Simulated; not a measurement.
# Simulated STM of Cu(100)-c(2x2)-Pb, hollow site, part 3 of 3

Wanted: filled- and empty-state images of Cu(100)-c(2x2)-Pb, hollow site.

Plane-wave DFT, LDA, built-in PAW (the session's first sound run).

So far, work function, upper face (eV): step 2 (relaxation) 4.34.

## Step 3: Band densities for the images (continued)

Level of this step: plane-wave DFT, LDA, built-in PAW; Tersoff-Hamann images.

Band density in the ca plane at fractional y = 0.000, with atoms of Cu and Pb within 0.2 Å of it.

Values in units of 1e-1 Å⁻³, 5 rows by 16 columns, each cell a mean:
```
0.1 0.2 0.2 2.0 0.9 0.2 0.6 1.8 0.4 0.4 0.2 0.0 0.0 0.0 0.0 0.0
0.1 0.9 1.1 0.1 0.2 0.9 0.2 0.3 0.3 0.4 0.4 0.1 0.0 0.0 0.0 0.0
0.1 3.7 5.0 0.1 0.3 4.2 0.3 0.3 0.3 0.5 0.4 0.1 0.0 0.0 0.0 0.0
0.1 0.4 0.4 0.2 0.2 0.4 0.2 0.3 0.3 0.4 0.3 0.0 0.0 0.0 0.0 0.0
0.1 0.2 0.2 3.8 1.4 0.2 1.0 3.4 0.4 0.4 0.2 0.0 0.0 0.0 0.0 0.0
```
Columns run along c (16.0 Å, from fractional 0.27 to 0.92 of the cell), rows up along a (3.6 Å). Atoms in or near the plane, at fractional coordinates: Cu at (0.35, 0.50), Cu at (0.42, 0.00), Cu at (0.49, 0.50), Cu at (0.56, 0.00), Pb at (0.64, 0.50).

By hand: a state at energy E under a flat barrier decays with κ = 0.512 √(barrier in eV) Å⁻¹. For the window at +0.2 V the mean barrier is 4.40 − (+0.10) = 4.30 eV, so κ = 1.06 Å⁻¹ for states at the zone centre; the fit gives 1.20 Å⁻¹. It is larger, as for states with momentum along the surface, which decay faster.

Over the biases and setpoints the corrugation runs from 0.11 to 0.68 Å.

## Step 4: A changed input

A run with a changed input: it repeats the earlier run that gave the images with kpoints.mp_grid.grid from [16, 16, 1] to [4, 4, 1]; its output block differs too.

Input file input.yaml:

```yaml
crystal:
  lattice:
    - [3.61, 0.0, 0.0]
    - [0.0, 3.61, 0.0]
    - [0.0, 0.0, 24.6012092764]
  atoms:
    - { symbol: Cu, position: [0.0, 0.5, 0.3455114708] }
    - { symbol: Cu, position: [0.5, 0.0, 0.3455114708] }
    - { symbol: Cu, position: [0.0, 0.0, 0.4188818478] }
    - { symbol: Cu, position: [0.5, 0.5, 0.4188818478] }
    - { symbol: Cu, position: [0.0, 0.5, 0.4869531592] }
    - { symbol: Cu, position: [0.5, 0.0, 0.4877491809] }
    - { symbol: Cu, position: [0.0, 0.0, 0.5559875261] }
    - { symbol: Cu, position: [0.5, 0.5, 0.5559875261] }
    - { symbol: Pb, position: [0.5, 0.0, 0.6403995276] }
kpoints:
  mp_grid: { grid: [4, 4, 1] }
hamiltonian:
  xc: lda
scf:
  occupations: { method: fermi_dirac, width: 0.05 }
  convergence: { dr2_threshold: 1.0e-09 }
  n_extra_bands: 20
efield:
  axis: 3
  dipole_correction: true
  ramp_position: 0.97
  ramp_width: 0.06
output:
  band_densities: [{ e_range: [-0.7, 0] }, { e_range: [0, 0.7] }]
  write_potential: true
  write_density: true
  volumetric_format: npy
```

Launch:

```sh
> dft run input.yaml --threads 4 --pin off --max-ram 6144MiB --backend cpu --events-out ev --progress --plain --runs-dir out
```

Numbers of over 12 decimals in the logs are rounded to 6 here.

Log:

```text
[...]
Crystal: 9 atoms, lattice volume = 320.605 Å³
Basis set: ecut = 420 eV, 6219 PW (Γ)
Bands: 103, of which v1, the nominal top of the filled ones, is band 83 counted from 1 (82 counted from 0)
Symmetry: 8 space group operations
[...]
k-points: 6 of 16
[...]
SCF iter   1: F=—  HF=-64045.361110 eV  |F-HF|=—  |Δ(HF+E_count)|=         —  Δρ=1.26e-2  dr2=1.06e0  ethr=1.77e-3  p=0.014 e·Å  D=7.63e-3 V/Å  ΔV_dip=-0.19 eV  dr2_dipole=4.47e-1  V_vac-E_F(+/−)=4.45/4.64 eV  ⟨swp⟩=8.7  Hψ=2824  notcnv=0  defer=35
[...]
SCF iter  17: F=-64045.265829 eV  HF=-64045.265829 eV  |F-HF|=6.18e-10  |Δ(HF+E_count)|=   1.04e-8  Δρ=4.33e-7  dr2=8.52e-10  ethr=1.00e-12  p=0.045 e·Å  D=2.53e-2 V/Å  ΔV_dip=-0.62 eV  dr2_dipole=7.84e-11  V_vac-E_F(+/−)=4.15/4.77 eV  ⟨swp⟩=12.2  Hψ=2833  notcnv=0
SCF 1 converged in 17 iterations: F = -64045.265829 eV  dr2 = 8.52e-10
[...]
SCF converged after 17 iterations
Free energy (F): -64045.265829 eV
[...]
Internal energy: -64045.205833 eV  (E = F + TS)
E sigma→0 (E₀):  -64045.235831 eV
Entropy (-TS):   -0.059997 eV (-6.666 meV/atom)
Fermi energy:    3.119129 eV
Dipole field:    D = 0.025273 V/Å  (p = 0.044778 e·Å, saw-weighted, corrected)
Work function:   Φ+ = 4.1529 eV   Φ− = 4.7747 eV
[...]
--- Band table (eV; the first three rows and the last of 6) ---
  k-point 0: bands = [... 79 lower, 1.6294, 2.0139, 2.1583, 3.9843, 4.8268, 4.8268, 6.6198, 6.6198, ... 16 higher]
  k-point 1: bands = [... 79 lower, 1.6309, 1.6912, 2.0531, 3.1839, 3.3227, 4.8762, 5.2158, 6.1918, ... 16 higher]
  k-point 2: bands = [... 79 lower, 1.4620, 1.5152, 1.8237, 2.3031, 3.0734, 3.9609, 5.1409, 6.4949, ... 16 higher]
  k-point 5: bands = [... 79 lower, 1.9957, 2.3163, 2.4838, 2.4838, 2.5697, 2.7216, 2.7320, 3.0307, ... 16 higher]
--- Band densities, each state counted as filled ---
  window                                       electrons  max residual (eV)  cut levels
  e_range: [-0.7, 0]                            1.625000             1.2e-6           0
  e_range: [0, 0.7]                             2.500000             3.5e-4           0
```

Wall time 8 s (4 threads of Arm Neoverse V2, shared host); peak memory 0.9 GiB; 30 s of CPU time.

```
                                    quantity  this run  earlier run  difference
              work function, upper face (eV)     4.153        4.398       -0.24
              work function, lower face (eV)     4.775        4.927       -0.15
               dipole along the normal (e·Å)   0.04478      0.03811      0.0067
              decay constant at -0.7 V (Å⁻¹)     1.203        1.151       0.053
corrugation at -0.7 V, setpoint from 3 Å (Å)    0.2854       0.3894       -0.10
              decay constant at +0.7 V (Å⁻¹)     1.074        1.112      -0.038
corrugation at +0.7 V, setpoint from 3 Å (Å)    0.6291       0.4678        0.16
```

What moves beyond 0.01 in its unit (for the dipole 0.5 % and 5e-5 e·Å, for corrugations under 0.1 Å a tenth of their size): dipole along the normal (+0.00666 e·Å), work function, upper face (-0.245 eV), corrugation at +0.7 V, setpoint from 3 Å (+0.161 Å), work function, lower face (-0.152 eV) and corrugation at -0.7 V, setpoint from 3 Å (-0.104 Å), among others.

The change shows in the results, which are not taken further.

## Step 5: A changed input

An input spoilt on purpose, to show how the run answers: it repeats the earlier run that gave the images with efield.axis from 3 to 0, and scf.max_iter set to 100; its output block differs too.

Changes to input.yaml since step 4:

```diff
@@ -16,3 +16,3 @@
 kpoints:
-  mp_grid: { grid: [4, 4, 1] }
+  mp_grid: { grid: [16, 16, 1] }
 hamiltonian:
@@ -23,4 +23,5 @@
   n_extra_bands: 20
+  max_iter: 100
 efield:
-  axis: 3
+  axis: 0
   dipole_correction: true
```

Log:

```text
Error: invalid value for `efield.axis`: must be in [1, 3]; got 0
```

Wall time 0.02 s (4 threads); peak memory 0.031 GiB.

The program refused the input before any cycle.

The program's message: “Error: invalid value for `efield.axis`: must be in [1, 3]; got 0”

The fault put into the input: an axis of 0, outside the range 1 to 3.

## Step 6: Outcome

```
work function                                                         : 4.40 eV
filled states, sample bias -0.2 V, setpoint the mean density at 3 Å   : corrugation 0.34 Å, highest over Pb
filled states, sample bias -0.2 V, setpoint the mean density at 4.5 Å : corrugation 0.11 Å, highest over Pb
filled states, sample bias -0.7 V, setpoint the mean density at 3 Å   : corrugation 0.39 Å, highest over Pb
filled states, sample bias -0.7 V, setpoint the mean density at 4.5 Å : corrugation 0.13 Å, highest over Pb
filled states, sample bias -1.5 V, setpoint the mean density at 3 Å   : corrugation 0.39 Å, highest over Pb
filled states, sample bias -1.5 V, setpoint the mean density at 4.5 Å : corrugation 0.13 Å, highest over Pb
empty states, sample bias +0.2 V, setpoint the mean density at 3 Å    : corrugation 0.68 Å, highest over Pb
empty states, sample bias +0.2 V, setpoint the mean density at 4.5 Å  : corrugation 0.32 Å, highest over Pb
empty states, sample bias +0.7 V, setpoint the mean density at 3 Å    : corrugation 0.47 Å, highest over Pb
empty states, sample bias +0.7 V, setpoint the mean density at 4.5 Å  : corrugation 0.18 Å, highest over Pb
empty states, sample bias +1.5 V, setpoint the mean density at 3 Å    : corrugation 0.44 Å, highest over Pb
empty states, sample bias +1.5 V, setpoint the mean density at 4.5 Å  : corrugation 0.16 Å, highest over Pb
```

In words: The bright spots lie over Pb in the filled states and over Pb in the empty states, with corrugations from 0.11 to 0.68 Å. Between 3 and 5 Å the density falls as exp(−2κz) with κ from 1.02 to 1.20 Å⁻¹, so the current drops by a factor of 7.7 to 11 per ångström. The Tersoff-Hamann model takes an s-wave tip and leaves out forces between tip and sample. The in-plane cell was held at the value typed in, not relaxed. Spin-orbit coupling is left out, which matters for the bands of elements this heavy.

[Logs are printed without paths, hosts, clocks, repeated set-up lines and the standing remarks that a program may print on its own settings, such as how far it seeks lower states.]

[Hosts, paths, dates, database ids (printed as entryN), source tags and the programs' standing remarks are cut or masked in the printed files.]
